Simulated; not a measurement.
# F on Ru(0001): change of the work function, part 2 of 5

Wanted: Δφ(θ) for F/Ru(0001), starting from the hcp site.

Plane-wave DFT, PBE, built-in PAW (the session's first sound run).

So far, work function, upper face (eV): step 2 (the clean slab) 5.03.

## Step 3: The covered slab, k-mesh 5×5×1, coverage 0.111 ML

System of this step: F/Ru(0001). The cell holds 37 atoms: 36 Ru and 1 F. Cell: a = 8.100 Å, b = 8.100 Å, c = 25.678 Å, α = 90.0°, β = 90.0°, γ = 60.0°. Vacuum lies along c.

The clean slab as it ended is repeated in the plane and the adsorbate is set on one face; the cell's size fixes the coverage, and the k-mesh shrinks with it to keep the sampling density about even. Adsorbate and upper layers relax, since the dipole depends on the height.

File input.yaml:

```yaml
crystal:
  lattice:
    - [8.1, 0.0, 0.0]
    - [4.05, 7.0148057706, 0.0]
    - [0.0, 0.0, 25.6775450963]
  atoms:
    - { symbol: Ru, position: [0.2222222222, 0.2222222222, 0.3505007962] }
    - { symbol: Ru, position: [0.0, 0.0, 0.4337797854] }
    - { symbol: Ru, position: [0.2222222222, 0.2222222222, 0.517869914] }
    - { symbol: Ru, position: [0.0, 0.0, 0.598857832] }
    - { symbol: Ru, position: [0.2222222222, 0.5555555556, 0.3505007962] }
    - { symbol: Ru, position: [0.0, 0.3333333333, 0.4337797854] }
    - { symbol: Ru, position: [0.2222222222, 0.5555555556, 0.517869914] }
    - { symbol: Ru, position: [0.0, 0.3333333333, 0.598857832] }
    - { symbol: Ru, position: [0.2222222222, 0.8888888889, 0.3505007962] }
    - { symbol: Ru, position: [0.0, 0.6666666667, 0.4337797854] }
    - { symbol: Ru, position: [0.2222222222, 0.8888888889, 0.517869914] }
    - { symbol: Ru, position: [0.0, 0.6666666667, 0.598857832] }
    - { symbol: Ru, position: [0.5555555556, 0.2222222222, 0.3505007962] }
    - { symbol: Ru, position: [0.3333333333, 0.0, 0.4337797854] }
    - { symbol: Ru, position: [0.5555555556, 0.2222222222, 0.517869914] }
    - { symbol: Ru, position: [0.3333333333, 0.0, 0.598857832] }
    - { symbol: Ru, position: [0.5555555556, 0.5555555556, 0.3505007962] }
    - { symbol: Ru, position: [0.3333333333, 0.3333333333, 0.4337797854] }
    - { symbol: Ru, position: [0.5555555556, 0.5555555556, 0.517869914] }
    - { symbol: Ru, position: [0.3333333333, 0.3333333333, 0.598857832] }
    - { symbol: Ru, position: [0.5555555556, 0.8888888889, 0.3505007962] }
    - { symbol: Ru, position: [0.3333333333, 0.6666666667, 0.4337797854] }
    - { symbol: Ru, position: [0.5555555556, 0.8888888889, 0.517869914] }
    - { symbol: Ru, position: [0.3333333333, 0.6666666667, 0.598857832] }
    - { symbol: Ru, position: [0.8888888889, 0.2222222222, 0.3505007962] }
    - { symbol: Ru, position: [0.6666666667, 0.0, 0.4337797854] }
    - { symbol: Ru, position: [0.8888888889, 0.2222222222, 0.517869914] }
    - { symbol: Ru, position: [0.6666666667, 0.0, 0.598857832] }
    - { symbol: Ru, position: [0.8888888889, 0.5555555556, 0.3505007962] }
    - { symbol: Ru, position: [0.6666666667, 0.3333333333, 0.4337797854] }
    - { symbol: Ru, position: [0.8888888889, 0.5555555556, 0.517869914] }
    - { symbol: Ru, position: [0.6666666667, 0.3333333333, 0.598857832] }
    - { symbol: Ru, position: [0.8888888889, 0.8888888889, 0.3505007962] }
    - { symbol: Ru, position: [0.6666666667, 0.6666666667, 0.4337797854] }
    - { symbol: Ru, position: [0.8888888889, 0.8888888889, 0.517869914] }
    - { symbol: Ru, position: [0.6666666667, 0.6666666667, 0.598857832] }
    - { symbol: F, position: [0.2222222222, 0.2222222222, 0.6494992038] }
kpoints:
  mp_grid: { grid: [5, 5, 1] }
hamiltonian:
  xc: pbe
scf:
  occupations: { method: fermi_dirac, width: 0.1 }
  convergence: { dr2_threshold: 1.0e-08 }
efield:
  axis: 3
  dipole_correction: true
  ramp_position: 0.97
  ramp_width: 0.06
relax:
  f_tol: 0.02
  max_steps: 60
  constraints:
    - { sites: [0, 1, 4, 5, 8, 9, 12, 13, 16, 17, 20, 21, 24, 25, 28, 29, 32, 33] }
output:
  bader: true
  write_potential: true
  write_density: true
  volumetric_format: npy
```

The run is started by

```bash
dft run input.yaml --threads 4 --pin off --max-ram 12288MiB --backend cpu --events-out ev --progress --plain --runs-dir out
```

Numbers of over 12 decimals in the logs are rounded to 6 here.

Output:

```text
[...]
Crystal: 37 atoms, lattice volume = 1458.996 Å³
Basis set: ecut = 420 eV, 28447 PW (Γ), exchange–correlation on 120×120×360 points (8 copies of the dense FFT grid, shifted against one another)
Bands: 350, of which v1, the nominal top of the filled ones, is band 292 counted from 1 (291 counted from 0)
Symmetry: 6 space group operations
[...]
k-points: 5 of 25 (time reversal used)
[...]
SCF iter   1: F=—  HF=-212422.435808 eV  |F-HF|=—  |Δ(HF+E_count)|=         —  Δρ=9.05e-3  dr2=5.79e0  ethr=1.77e-3  p=0.123 e·Å  D=1.52e-2 V/Å  ΔV_dip=-0.39 eV  dr2_dipole=4.32e-2  V_vac-E_F(+/−)=4.34/4.73 eV  ⟨swp⟩=7.2  Hψ=7294  notcnv=0  defer=2
[...]
SCF iter  10: F=-212422.286027 eV  HF=-212422.286027 eV  |F-HF|=5.41e-8  |Δ(HF+E_count)|=   1.39e-7  Δρ=5.87e-7  dr2=7.26e-9  ethr=1.72e-12  p=0.046 e·Å  D=5.67e-3 V/Å  ΔV_dip=-0.15 eV  dr2_dipole=8.85e-11  V_vac-E_F(+/−)=4.92/5.07 eV  ⟨swp⟩=10.8  Hψ=13052  notcnv=0
SCF 1 converged in 10 iterations: F = -212422.286027 eV  dr2 = 7.26e-9
[...]
relax step   1: F+E_penalty+E_count = -212422.28602671 eV  Δ(F+E_penalty+E_count) = +0.000e0 eV  max|allowed force component| = 3.982e0 eV/Å  Δτ_max = 0.0000 Å  (10 SCF iters, accepted)
[...]
SCF iter   9: F=-212422.797903 eV  HF=-212422.797903 eV  |F-HF|=1.89e-7  |Δ(HF+E_count)|=   4.87e-7  Δρ=8.25e-7  dr2=9.02e-9  ethr=1.72e-12  p=0.001 e·Å  D=1.48e-4 V/Å  ΔV_dip=-0.00 eV  dr2_dipole=7.99e-11  V_vac-E_F(+/−)=5.07/5.07 eV  ⟨swp⟩=11.0  Hψ=13888  notcnv=0
SCF 2 converged in 9 iterations: F = -212422.797903 eV  dr2 = 9.02e-9
relax step   2: F+E_penalty+E_count = -212422.79790347 eV  Δ(F+E_penalty+E_count) = -5.119e-1 eV  max|allowed force component| = 1.649e0 eV/Å  Δτ_max = 0.1966 Å  (9 SCF iters, accepted)
SCF iter   1: F=—  HF=-212422.969012 eV  |F-HF|=—  |Δ(HF+E_count)|=         —  Δρ=2.44e-3  dr2=1.12e-1  ethr=3.39e-4  p=0.001 e·Å  D=1.49e-4 V/Å  ΔV_dip=-0.00 eV  dr2_dipole=1.84e-2  V_vac-E_F(+/−)=5.07/5.07 eV  ⟨swp⟩=4.0  Hψ=3643  notcnv=0  defer=8
[...]
SCF iter  10: F=-212422.945858 eV  HF=-212422.945858 eV  |F-HF|=1.94e-8  |Δ(HF+E_count)|=   1.04e-7  Δρ=3.30e-7  dr2=3.85e-9  ethr=1.72e-12  p=-0.041 e·Å  D=-5.07e-3 V/Å  ΔV_dip=0.13 eV  dr2_dipole=6.50e-11  V_vac-E_F(+/−)=5.20/5.07 eV  ⟨swp⟩=9.6  Hψ=11465  notcnv=0
SCF 3 converged in 10 iterations: F = -212422.945858 eV  dr2 = 3.85e-9
relax step   3: F+E_penalty+E_count = -212422.94585790 eV  Δ(F+E_penalty+E_count) = -1.480e-1 eV  max|allowed force component| = 3.907e-1 eV/Å  Δτ_max = 0.1073 Å  (10 SCF iters, accepted)
[...]
relax step   4: F+E_penalty+E_count = -212422.94840558 eV  Δ(F+E_penalty+E_count) = -2.548e-3 eV  max|allowed force component| = 3.123e-1 eV/Å  Δτ_max = 0.0967 Å  (10 SCF iters, accepted)
[...]
relax step   5: F+E_penalty+E_count = -212422.96145695 eV  Δ(F+E_penalty+E_count) = -1.305e-2 eV  max|allowed force component| = 7.122e-2 eV/Å  Δτ_max = 0.0493 Å  (10 SCF iters, accepted)
SCF iter   1: F=—  HF=-212422.966793 eV  |F-HF|=—  |Δ(HF+E_count)|=         —  Δρ=1.16e-3  dr2=8.53e-2  ethr=1.38e-4  p=-0.059 e·Å  D=-7.38e-3 V/Å  ΔV_dip=0.19 eV  dr2_dipole=1.95e-2  V_vac-E_F(+/−)=5.25/5.07 eV  ⟨swp⟩=2.0  Hψ=2968  notcnv=0  defer=7
[...]
SCF iter   9: F=-212422.965688 eV  HF=-212422.965688 eV  |F-HF|=2.54e-8  |Δ(HF+E_count)|=   1.73e-8  Δρ=2.75e-7  dr2=1.58e-9  ethr=1.72e-12  p=-0.061 e·Å  D=-7.62e-3 V/Å  ΔV_dip=0.20 eV  dr2_dipole=6.66e-12  V_vac-E_F(+/−)=5.26/5.06 eV  ⟨swp⟩=10.0  Hψ=11985  notcnv=0
SCF 6 converged in 9 iterations: F = -212422.965688 eV  dr2 = 1.58e-9
relax step   6: F+E_penalty+E_count = -212422.96568802 eV  Δ(F+E_penalty+E_count) = -4.231e-3 eV  max|allowed force component| = 9.194e-3 eV/Å  Δτ_max = 0.0182 Å  (9 SCF iters, accepted)
NSCF: frozen V_eff on 5 k-points
[...]
WARN: The output density's exchange-correlation potential varies sharply where the density is thin. Do not read a vacuum level from v_tot or v_xc, or from such a field of the output density. On a cell that repeats whose density bears no net charge and no dipole along the vacuum's axis use v_es (v_loc + v_h of the components); under efield.dipole_correction with no amplitude use v_es + v_field, which holds any externa [...]
SCF converged after 9 iterations
Free energy (F): -212422.965688 eV
[...]
Internal energy: -212421.505046 eV  (E = F + TS)
E sigma→0 (E₀):  -212422.235367 eV
Entropy (-TS):   -1.460642 eV (-39.477 meV/atom)
Fermi energy:    4.571189 eV
Dipole field:    D = -0.007617 V/Å  (p = -0.061419 e·Å, saw-weighted, corrected)
Work function:   Φ+ = 5.2586 eV   Φ− = 5.0630 eV
[...]
--- Forces (eV/Å), atoms counted from 1 ---
  atom   1  Ru     0.00000000     0.00000000     0.45881446
  atom   2  Ru    -0.02031518    -0.01172898    -0.55756451
  atom   3  Ru     0.00000000     0.00000000     0.00919427
  atom   4  Ru     0.00300499     0.00173493    -0.00874603
  atom   5  Ru    -0.02224088    -0.00166754     0.48969431
  atom   6  Ru    -0.01796263     0.01037073    -0.46069861
  atom   7  Ru    -0.00612717     0.00117483     0.00304301
  atom   8  Ru    -0.00303220     0.00175064    -0.00494197
  atom   9  Ru    -0.00967630     0.02009494     0.48969431
  atom  10  Ru    -0.00000000     0.02345795    -0.55756451
  atom  11  Ru    -0.00408102     0.00471887     0.00304301
  atom  12  Ru    -0.00000000    -0.00346986    -0.00874603
  atom  13  Ru    -0.01256458    -0.01842739     0.48969431
  atom  14  Ru    -0.00000000    -0.02074145    -0.46069861
  atom  15  Ru    -0.00204615    -0.00589370     0.00304301
  atom  16  Ru    -0.00000000    -0.00350128    -0.00494197
  atom  17  Ru     0.00000000     0.00000000     0.47119728
  atom  18  Ru     0.01796263     0.01037073    -0.46069861
  atom  19  Ru     0.00000000     0.00000000     0.00144960
  atom  20  Ru     0.00303220     0.00175064    -0.00494197
  atom  21  Ru     0.00967630     0.02009494     0.48969431
  atom  22  Ru    -0.00914058     0.00527732    -0.43456359
  atom  23  Ru     0.00408102     0.00471887     0.00304301
  atom  24  Ru    -0.00055644     0.00032126     0.00252742
  atom  25  Ru     0.01256458    -0.01842739     0.48969431
  atom  26  Ru     0.02031518    -0.01172898    -0.55756451
  atom  27  Ru     0.00204615    -0.00589370     0.00304301
  atom  28  Ru    -0.00300499     0.00173493    -0.00874603
  atom  29  Ru     0.02224088    -0.00166754     0.48969431
  atom  30  Ru    -0.00000000    -0.01055463    -0.43456359
  atom  31  Ru     0.00612717     0.00117483     0.00304301
  atom  32  Ru     0.00000000    -0.00064252     0.00252742
  atom  33  Ru     0.00000000     0.00000000     0.49657914
  atom  34  Ru     0.00914058     0.00527732    -0.43456359
  atom  35  Ru     0.00000000     0.00000000     0.00062506
  atom  36  Ru     0.00055644     0.00032126     0.00252742
  atom  37  F      0.00000000     0.00000000    -0.00240509
  max |Σ_I F_I| component: 8.32e-5 eV/Å
--- Band table (eV; the first three rows and the last of 5) ---
  k-point 0: bands = [... 288 lower, 4.8533, 4.8533, 4.8682, 4.8762, 4.8762, 4.8946, 4.9333, 4.9380, ... 54 higher]
  k-point 1: bands = [... 288 lower, 4.5998, 4.6187, 4.6275, 4.6317, 4.6591, 4.6894, 4.7450, 4.8047, ... 54 higher]
  k-point 2: bands = [... 288 lower, 4.3854, 4.4134, 4.4902, 4.5823, 4.5845, 4.6091, 4.7279, 4.7591, ... 54 higher]
  k-point 4: bands = [... 288 lower, 4.2991, 4.3902, 4.4537, 4.4996, 4.5320, 4.5698, 4.5807, 4.6117, ... 54 higher]
--- Relaxed structure (6 steps of the walk, 6 accepted, 0 SCFs on fresh bases) ---
  F+E_penalty+E_count = -212422.96568802 eV   max|allowed force component| = 9.194e-3 eV/Å
  atoms:
    - { symbol: Ru, position: [0.222222, 0.222222, 0.350501] }
    - { symbol: Ru, position: [-1.1111125783211258e-11, -1.111112578321126e-11, 0.4337797854] }
    - { symbol: Ru, position: [0.222222, 0.222222, 0.516799] }
    - { symbol: Ru, position: [-0.00213289, -0.00213289, 0.598513] }
    - { symbol: Ru, position: [0.222222, 0.555556, 0.350501] }
    - { symbol: Ru, position: [2.2222196305321518e-11, 0.333333, 0.4337797854] }
    - { symbol: Ru, position: [0.223177, 0.555137, 0.518192] }
    - { symbol: Ru, position: [-0.000340745, 0.333504, 0.599509] }
    - { symbol: Ru, position: [0.222222, 0.888889, 0.350501] }
    - { symbol: Ru, position: [-1.1111112030448567e-11, 0.666667, 0.4337797854] }
    - { symbol: Ru, position: [0.223177, 0.888353, 0.518192] }
    - { symbol: Ru, position: [-0.00213289, 0.670932, 0.598513] }
    - { symbol: Ru, position: [0.555556, 0.222222, 0.350501] }
    - { symbol: Ru, position: [0.333333, 2.2222210308134437e-11, 0.4337797854] }
    - { symbol: Ru, position: [0.555137, 0.223177, 0.518192] }
    - { symbol: Ru, position: [0.333504, -0.000340745, 0.599509] }
    - { symbol: Ru, position: [0.555556, 0.555556, 0.350501] }
    - { symbol: Ru, position: [0.333333, 0.333333, 0.4337797854] }
    - { symbol: Ru, position: [0.555556, 0.555556, 0.517573] }
    - { symbol: Ru, position: [0.333504, 0.333504, 0.599509] }
    - { symbol: Ru, position: [0.555556, 0.888889, 0.350501] }
    - { symbol: Ru, position: [0.333333, 0.666667, 0.4337797854] }
    - { symbol: Ru, position: [0.555137, 0.888353, 0.518192] }
    - { symbol: Ru, position: [0.333709, 0.666479, 0.598921] }
    - { symbol: Ru, position: [0.888889, 0.222222, 0.350501] }
    - { symbol: Ru, position: [0.666667, -1.111112578321126e-11, 0.4337797854] }
    - { symbol: Ru, position: [0.888353, 0.223177, 0.518192] }
    - { symbol: Ru, position: [0.670932, -0.00213289, 0.598513] }
    - { symbol: Ru, position: [0.888889, 0.555556, 0.350501] }
    - { symbol: Ru, position: [0.666667, 0.333333, 0.4337797854] }
    - { symbol: Ru, position: [0.888353, 0.555137, 0.518192] }
    - { symbol: Ru, position: [0.666479, 0.333709, 0.598921] }
    - { symbol: Ru, position: [0.888889, 0.888889, 0.350501] }
    - { symbol: Ru, position: [0.666667, 0.666667, 0.4337797854] }
    - { symbol: Ru, position: [0.888889, 0.888889, 0.517992] }
    - { symbol: Ru, position: [0.666479, 0.666479, 0.598921] }
    - { symbol: F, position: [0.222222, 0.222222, 0.663889] }
--- Bader charges: 37 sites ---
  site symbol  charge [e]  shift [e]
     0     Ru     -0.0509     0.0000
     1     Ru      0.0443     0.0000
     2     Ru      0.0668     0.0001
     3     Ru     -0.0332     0.0001
     4     Ru     -0.0516     0.0000
     5     Ru      0.0495     0.0000
     6     Ru      0.0543     0.0000
     7     Ru      0.1178     0.0002
     8     Ru     -0.0517     0.0000
     9     Ru      0.0443     0.0000
    10     Ru      0.0543     0.0000
    11     Ru     -0.0332     0.0001
    12     Ru     -0.0516     0.0000
    13     Ru      0.0495     0.0000
    14     Ru      0.0543     0.0000
    15     Ru      0.1178     0.0002
    16     Ru     -0.0542     0.0000
    17     Ru      0.0495     0.0000
    18     Ru      0.0628     0.0001
    19     Ru      0.1178     0.0002
    20     Ru     -0.0516     0.0000
    21     Ru      0.0506     0.0000
    22     Ru      0.0543     0.0000
    23     Ru     -0.0339     0.0001
    24     Ru     -0.0516     0.0000
    25     Ru      0.0443     0.0000
    26     Ru      0.0543     0.0000
    27     Ru     -0.0332     0.0001
    28     Ru     -0.0516     0.0000
    29     Ru      0.0506     0.0000
    30     Ru      0.0543     0.0000
    31     Ru     -0.0339     0.0001
    32     Ru     -0.0529     0.0000
    33     Ru      0.0506     0.0000
    34     Ru      0.0632     0.0001
    35     Ru     -0.0339     0.0001
    36      F     -0.6365     0.0007
  estimated error of the sums over rays = 5.1e-4 e
```

It took 15 min on 4 threads of Arm Neoverse V1, shared host; peak memory 9.2 GiB; 60 min of CPU time.

This run has no spin polarisation although its electron count is odd.

Step by step:

| step | energy less that of the first step (eV) | largest force component (eV/Å) |
| --- | --- | --- |
| 1 | 0.0000 | 3.9824 |
| 2 | -0.5119 | 1.6494 |
| 3 | -0.6598 | 0.3907 |
| 4 | -0.6624 | 0.3123 |
| 5 | -0.6754 | 0.0712 |
| 6 | -0.6797 | 0.0092 |

Forces are held to the 6 operations that the run works with; a distortion that breaks them can't arise in this run.

The atoms that moved most (Å):

| atom | dx | dy | dz | length |
| --- | --- | --- | --- | --- |
| F37 | 0.000 | 0.000 | 0.369 | 0.369 |
| Ru28 | 0.026 | -0.015 | -0.009 | 0.031 |
| Ru4 | -0.026 | -0.015 | -0.009 | 0.031 |
| Ru12 | 0.000 | 0.030 | -0.009 | 0.031 |
| Ru3 | 0.000 | 0.000 | -0.028 | 0.028 |
| Ru16 | 0.000 | -0.002 | 0.017 | 0.017 |
| Ru8 | -0.002 | 0.001 | 0.017 | 0.017 |
| Ru20 | 0.002 | 0.001 | 0.017 | 0.017 |

Final coordinates:

```cif
data_structure
_symmetry_space_group_name_H-M 'P 1'
_symmetry_Int_Tables_number 1
_cell_length_a 8.1000
_cell_length_b 8.1000
_cell_length_c 25.6775
_cell_angle_alpha 90.000
_cell_angle_beta 90.000
_cell_angle_gamma 60.000
_cell_volume 1459.00
loop_
_atom_site_label
_atom_site_type_symbol
_atom_site_fract_x
_atom_site_fract_y
_atom_site_fract_z
_atom_site_occupancy
Ru1 Ru 0.22222 0.22222 0.35050 1
Ru2 Ru 0.00000 0.00000 0.43378 1
Ru3 Ru 0.22222 0.22222 0.51680 1
Ru4 Ru 0.99787 0.99787 0.59851 1
Ru5 Ru 0.22222 0.55556 0.35050 1
Ru6 Ru 0.00000 0.33333 0.43378 1
Ru7 Ru 0.22318 0.55514 0.51819 1
Ru8 Ru 0.99966 0.33350 0.59951 1
Ru9 Ru 0.22222 0.88889 0.35050 1
Ru10 Ru 0.00000 0.66667 0.43378 1
Ru11 Ru 0.22318 0.88835 0.51819 1
Ru12 Ru 0.99787 0.67093 0.59851 1
Ru13 Ru 0.55556 0.22222 0.35050 1
Ru14 Ru 0.33333 0.00000 0.43378 1
Ru15 Ru 0.55514 0.22318 0.51819 1
Ru16 Ru 0.33350 0.99966 0.59951 1
Ru17 Ru 0.55556 0.55556 0.35050 1
Ru18 Ru 0.33333 0.33333 0.43378 1
Ru19 Ru 0.55556 0.55556 0.51757 1
Ru20 Ru 0.33350 0.33350 0.59951 1
Ru21 Ru 0.55556 0.88889 0.35050 1
Ru22 Ru 0.33333 0.66667 0.43378 1
Ru23 Ru 0.55514 0.88835 0.51819 1
Ru24 Ru 0.33371 0.66648 0.59892 1
Ru25 Ru 0.88889 0.22222 0.35050 1
Ru26 Ru 0.66667 0.00000 0.43378 1
Ru27 Ru 0.88835 0.22318 0.51819 1
Ru28 Ru 0.67093 0.99787 0.59851 1
Ru29 Ru 0.88889 0.55556 0.35050 1
Ru30 Ru 0.66667 0.33333 0.43378 1
Ru31 Ru 0.88835 0.55514 0.51819 1
Ru32 Ru 0.66648 0.33371 0.59892 1
Ru33 Ru 0.88889 0.88889 0.35050 1
Ru34 Ru 0.66667 0.66667 0.43378 1
Ru35 Ru 0.88889 0.88889 0.51799 1
Ru36 Ru 0.66648 0.66648 0.59892 1
F37 F 0.22222 0.22222 0.66389 1
```

Numbers from this step:

- energy at zero smearing: -212422.2354 eV
- work function, upper face: 5.259 eV
- work function, lower face: 5.063 eV
- dipole along the normal: -0.06142 e·Å
- step between the vacuum levels: 0.1956 eV

Running mean over 2.138 Å of the planar mean; the ramp of the sawtooth is left out. Table of electron's electrostatic potential energy less the Fermi level by z:

| z (Å) | electron's electrostatic potential energy less the Fermi level (eV) |
| --- | --- |
| 3 | 5.06 |
| 4 | 5.06 |
| 5 | 5.06 |
| 6 | 4.97 |
| 7 | 3.94 |
| 8 | -6.28 |
| 9 | -14.3 |
| 10 | -14.6 |
| 11 | -14.8 |
| 12 | -14.6 |
| 13 | -14.8 |
| 14 | -15.5 |
| 15 | -14.9 |
| 16 | -11.7 |
| 17 | 1.42 |
| 18 | 4.68 |
| 19 | 5.23 |
| 20 | 5.26 |
| 21 | 5.26 |
| 22 | 5.26 |

The relaxation took 6 steps and lowered the energy by 0.68 eV; the largest force on the free atoms ends at 0.0092 eV/Å.

The covered face has 5.26 eV, +0.23 eV against the clean one; the bare back face has moved by +0.00 eV, a measure of how thin the slab is.

[end of part 2 of 5]

[Logs are printed without paths, hosts, clocks, repeated set-up lines and the standing remarks that a program may print on its own settings, such as how far it seeks lower states.]

[Hosts, paths, dates, database ids (printed as entryN), source tags and the programs' standing remarks are cut or masked in the printed files.]

[Maps of the electrostatic potential energy from the program leave out the sawtooth potential of an applied field or a dipole correction, so their vacuum need not be flat; planar profiles and work functions include it.]
